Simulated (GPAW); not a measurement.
# 1T-GeSe2 monolayer in an electric field, part 2 of 2

Wanted: the out-of-plane polarisability of 1T-GeSe2 monolayer.

GPAW 26.7.0; GPAW, PAW setups; layer in a repeated cell with vacuum, relaxation of atoms and in-plane cell (the session's first sound run).

So far. Step 5 (In a field): The dipole is now -0.0331 e Å, against 8.1e-4 in the run without a field.

## (7) Field on

Level of this step: GPAW, PAW setups; slab in vacuum (GPAW).

Contents of run.py:

```python
import json
import numpy as np
from ase import Atoms
from gpaw import GPAW, PW
from gpaw.external import ConstantElectricField

slab = Atoms(
    ['Se', 'Ge', 'Se'],
    positions=[
        [1.81220, 1.04628, 9.00000],
        [0.00000, 0.00000, 10.51730],
        [0.00000, 2.09255, 12.03460]],
    cell=[[3.62441, -0.0, 0.0], [-1.8122, 3.13883, 0.0], [0.0, 0.0, 21.0346]],
    pbc=[True, True, False])

slab.calc = GPAW(mode=PW(400), xc='PBE', kpts={'size': (12, 12, 1), 'gamma': True},
                 occupations={'name': 'fermi-dirac', 'width': 0.05}, nbands='200%',
                 convergence={'density': 1e-05}, maxiter=200,
                 poissonsolver={'dipolelayer': 'xy'},
                 external=ConstantElectricField(0.05, [0, 0, 1]),
                 symmetry={'tolerance': 1e-3}, txt='slab.txt')
result = {}
energy = slab.get_potential_energy()
fermi = slab.calc.get_fermi_level()
v = slab.calc.get_electrostatic_potential().mean((0, 1)) - fermi
n = slab.calc.get_pseudo_density().mean((0, 1))
L = slab.cell[2, 2]
z = np.arange(len(v)) * L / len(v)
low, high = slab.positions[:, 2].min(), slab.positions[:, 2].max()
below, above = np.interp([low - 6.8, high + 6.8], z, v)
slopes = [np.interp(x, z, np.gradient(v, z)) for x in (low - 6.8, high + 6.8)]
eps = np.array([[slab.calc.get_eigenvalues(k, s) for k in range(len(slab.calc.get_ibz_k_points()))]
                for s in range(slab.calc.get_number_of_spins())]) - fermi
top, bottom = eps[eps < 0].max(), eps[eps > 0].min()
dipole = slab.get_dipole_moment()[2]
print(f'energy {energy:.4f} eV, Fermi level {fermi:.4f} eV, dipole {dipole:.5f} e A')
print(f'potential 6.8 A off the faces, from the Fermi level: lower {below:.4f} eV, upper {above:.4f} eV')
print(f'slope of the potential there: lower {slopes[0]:.5f}, upper {slopes[1]:.5f} eV/A')
print(f'nearest levels on the mesh: {top:.4f} and {bottom:.4f} eV')
print('magnetic moment', round(slab.get_magnetic_moment(), 3))
result.update(energy=energy, fermi=fermi, dipole=dipole, below=below, above=above, slopes=slopes, edges=[top, bottom],
              z=z.tolist(), v=v.tolist(), n=n.tolist(), positions=slab.positions.tolist(),
              forces=slab.get_forces(apply_constraint=False).tolist(), moments=slab.get_magnetic_moments().tolist())
json.dump(result, open('result.json', 'w'))
```

Launch:

```
OMP_NUM_THREADS=1 OPENBLAS_NUM_THREADS=1 python run.py
```

What it wrote:

```text
energy -11.8798 eV, Fermi level -2.4047 eV, dipole 0.01657 e A
potential 6.8 A off the faces, from the Fermi level: lower 5.7404 eV, upper 5.4769 eV
slope of the potential there: lower -0.00011, upper 0.00011 eV/A
nearest levels on the mesh: -0.0442 and 0.0718 eV
magnetic moment 0.0
```

The job ended after 72 s (1 thread of Intel Xeon Platinum 8488C (Sapphire Rapids), shared host; peak memory 0.34 GiB).

Electrostatic potential energy of an electron (without an applied field's), less the Fermi level, planar mean against z:

| z (Å) | electrostatic potential energy of an electron (without an applied field's), less the Fermi level, planar mean (eV) |
| --- | --- |
| 0.0 | 5.61 |
| 0.5 | 5.74 |
| 1.0 | 5.74 |
| 1.5 | 5.74 |
| 2.0 | 5.74 |
| 2.5 | 5.74 |
| 3.0 | 5.74 |
| 3.5 | 5.74 |
| 4.0 | 5.74 |
| 4.5 | 5.74 |
| 5.0 | 5.74 |
| 5.5 | 5.74 |
| 6.0 | 5.73 |
| 6.5 | 5.71 |
| 7.0 | 5.61 |
| 7.5 | 5.19 |
| 8.0 | 3.33 |
| 8.5 | -3.96 |
| 9.0 | -15.9 |
| 9.5 | -6.36 |
| 10.0 | -5.62 |
| 10.5 | -13.3 |
| 11.0 | -6.20 |
| 11.5 | -5.84 |
| 12.0 | -16.0 |
| 12.5 | -5.06 |
| 13.0 | 2.87 |
| 13.5 | 4.88 |
| 14.0 | 5.34 |
| 14.5 | 5.45 |
| 15.0 | 5.47 |
| 15.5 | 5.47 |
| 16.0 | 5.48 |
| 16.5 | 5.48 |
| 17.0 | 5.48 |
| 17.5 | 5.48 |
| 18.0 | 5.48 |
| 18.5 | 5.48 |
| 19.0 | 5.48 |
| 19.5 | 5.48 |
| 20.0 | 5.48 |
| 20.5 | 5.48 |

## (8) Field on

Edit run.py of step 7 so:

```diff
@@ -19,3 +19,3 @@
                  poissonsolver={'dipolelayer': 'xy'},
-                 external=ConstantElectricField(0.05, [0, 0, 1]),
+                 external=ConstantElectricField(0.1, [0, 0, 1]),
                  symmetry={'tolerance': 1e-3}, txt='slab.txt')
```

What it wrote:

```text
energy -11.8811 eV, Fermi level -2.4051 eV, dipole 0.03314 e A
potential 6.8 A off the faces, from the Fermi level: lower 5.8727 eV, upper 5.3456 eV
slope of the potential there: lower -0.00011, upper 0.00011 eV/A
nearest levels on the mesh: -0.0442 and 0.0718 eV
magnetic moment 0.0
```

Elapsed: 68 s, on 1 thread; peak memory 0.33 GiB.

The dipole is now 0.0331 e Å, against 8.1e-4 in the run without a field.

## (9) Field on

Edit run.py of step 8 so:

```diff
@@ -19,3 +19,3 @@
                  poissonsolver={'dipolelayer': 'xy'},
-                 external=ConstantElectricField(0.1, [0, 0, 1]),
+                 external=ConstantElectricField(0.2, [0, 0, 1]),
                  symmetry={'tolerance': 1e-3}, txt='slab.txt')
```

What it wrote:

```text
energy -11.8861 eV, Fermi level -2.4065 eV, dipole 0.06629 e A
potential 6.8 A off the faces, from the Fermi level: lower 6.1384 eV, upper 5.0840 eV
slope of the potential there: lower -0.00011, upper 0.00011 eV/A
nearest levels on the mesh: -0.0442 and 0.0717 eV
magnetic moment 0.0
```

Elapsed: 72 s, on 1 thread; peak memory 0.33 GiB.

The dipole is now 0.0663 e Å, against 8.1e-4 in the run without a field.

## (10) Field on

Edit run.py of step 9 so:

```diff
@@ -19,3 +19,3 @@
                  poissonsolver={'dipolelayer': 'xy'},
-                 external=ConstantElectricField(0.2, [0, 0, 1]),
+                 external=ConstantElectricField(0.3, [0, 0, 1]),
                  symmetry={'tolerance': 1e-3}, txt='slab.txt')
```

What it wrote:

```text
energy -11.8943 eV, Fermi level -2.4089 eV, dipole 0.09946 e A
potential 6.8 A off the faces, from the Fermi level: lower 6.4056 eV, upper 4.8236 eV
slope of the potential there: lower -0.00011, upper 0.00011 eV/A
nearest levels on the mesh: -0.0442 and 0.0716 eV
magnetic moment 0.0
```

Run time: 75 s. Hardware: 1 thread; peak memory 0.33 GiB.

The electrostatic potential energy of an electron (without an applied field's), less the Fermi level, planar mean by z:

| z (Å) | electrostatic potential energy of an electron (without an applied field's), less the Fermi level, planar mean (eV) |
| --- | --- |
| 0.0 | 5.61 |
| 0.5 | 6.41 |
| 1.0 | 6.41 |
| 1.5 | 6.41 |
| 2.0 | 6.41 |
| 2.5 | 6.41 |
| 3.0 | 6.41 |
| 3.5 | 6.41 |
| 4.0 | 6.41 |
| 4.5 | 6.41 |
| 5.0 | 6.40 |
| 5.5 | 6.40 |
| 6.0 | 6.40 |
| 6.5 | 6.37 |
| 7.0 | 6.26 |
| 7.5 | 5.82 |
| 8.0 | 3.91 |
| 8.5 | -3.48 |
| 9.0 | -15.6 |
| 9.5 | -6.12 |
| 10.0 | -5.50 |
| 10.5 | -13.2 |
| 11.0 | -6.31 |
| 11.5 | -6.08 |
| 12.0 | -16.4 |
| 12.5 | -5.53 |
| 13.0 | 2.31 |
| 13.5 | 4.27 |
| 14.0 | 4.70 |
| 14.5 | 4.80 |
| 15.0 | 4.82 |
| 15.5 | 4.82 |
| 16.0 | 4.82 |
| 16.5 | 4.82 |
| 17.0 | 4.82 |
| 17.5 | 4.82 |
| 18.0 | 4.82 |
| 18.5 | 4.82 |
| 19.0 | 4.82 |
| 19.5 | 4.82 |
| 20.0 | 4.82 |
| 20.5 | 4.82 |

The dipole is now 0.0995 e Å, against 8.1e-4 in the run without a field.

## (11) The series

The members are put on one axis.

This step: induced dipole against applied field (GPAW 26.7.0).

Dipole along the normal against field:

```
field (V/Å)  dipole along the normal (e·Å)
     -0.200                        -0.0663
     -0.100                        -0.0331
     -0.050                        -0.0166
      0.000                         8.1e-4
      0.050                         0.0166
      0.100                         0.0331
      0.200                         0.0663
      0.300                         0.0995
```

## (12) A changed run

One more run, with changed settings.

This step: GPAW, PAW setups; slab in vacuum (GPAW 26.7.0).

Edit run.py of step 10 so:

```diff
@@ -4,3 +4,2 @@
 from gpaw import GPAW, PW
-from gpaw.external import ConstantElectricField
 
@@ -16,6 +15,5 @@
 slab.calc = GPAW(mode=PW(400), xc='PBE', kpts={'size': (12, 12, 1), 'gamma': True},
-                 occupations={'name': 'fermi-dirac', 'width': 0.05}, nbands='200%',
-                 convergence={'density': 1e-05}, maxiter=200,
+                 occupations={'name': 'fermi-dirac', 'width': 2.0}, nbands='200%',
+                 convergence={'density': 1e-05}, maxiter=75,
                  poissonsolver={'dipolelayer': 'xy'},
-                 external=ConstantElectricField(0.3, [0, 0, 1]),
                  symmetry={'tolerance': 1e-3}, txt='slab.txt')
```

What it wrote:

```text
energy -11.6853 eV, Fermi level -3.2105 eV, dipole 0.00081 e A
potential 6.8 A off the faces, from the Fermi level: lower 7.5103 eV, upper 7.5103 eV
slope of the potential there: lower -0.10218, upper 0.10218 eV/A
nearest levels on the mesh: -0.1832 and 0.0599 eV
magnetic moment 0.0
```

The job ended after 44 s (1 thread; peak memory 0.21 GiB).

The run finished. A setting was moved off its sound value on purpose, so it serves as a test and not as the result.

The fault put into the input: a smearing of electronvolts (width = 2.0).

## (13) What came out

* work function, both faces: 5.61 eV
* dipole along the normal: 8.1e-4 e Å, near the numerical noise
* induced dipole per field: 0.331 e Å per V/Å
* out-of-plane polarisability per area, α/(ε0 A): 5.27 Å

In words: The field induces 0.331 e Å per V/Å, a polarisable thickness α/(ε0 A) of 5.27 Å beside 3.03 Å between the outermost nuclei. A perfect conductor would give the distance between its two image planes; a dielectric of thickness t gives t(1 - 1/ε). The induced dipole is linear in the field over this range. The starting lattice was a guess from atomic radii; the relaxation moved it by 10 %. The small printed dipole stands for a step of -13 meV from the lower to the upper face, and the probes find 4.3e-10 meV; values this small are near the numerical noise of both. The layer's cell and atoms come from the relaxation; spin-orbit coupling and temperature are left out.

[Logs are printed without paths, hosts, clocks, repeated set-up lines and the standing remarks that a program may print on its own settings, such as how far it seeks lower states.]

[Hosts, paths, dates, database ids (printed as entryN), source tags and the programs' standing remarks are cut or masked in the printed files.]
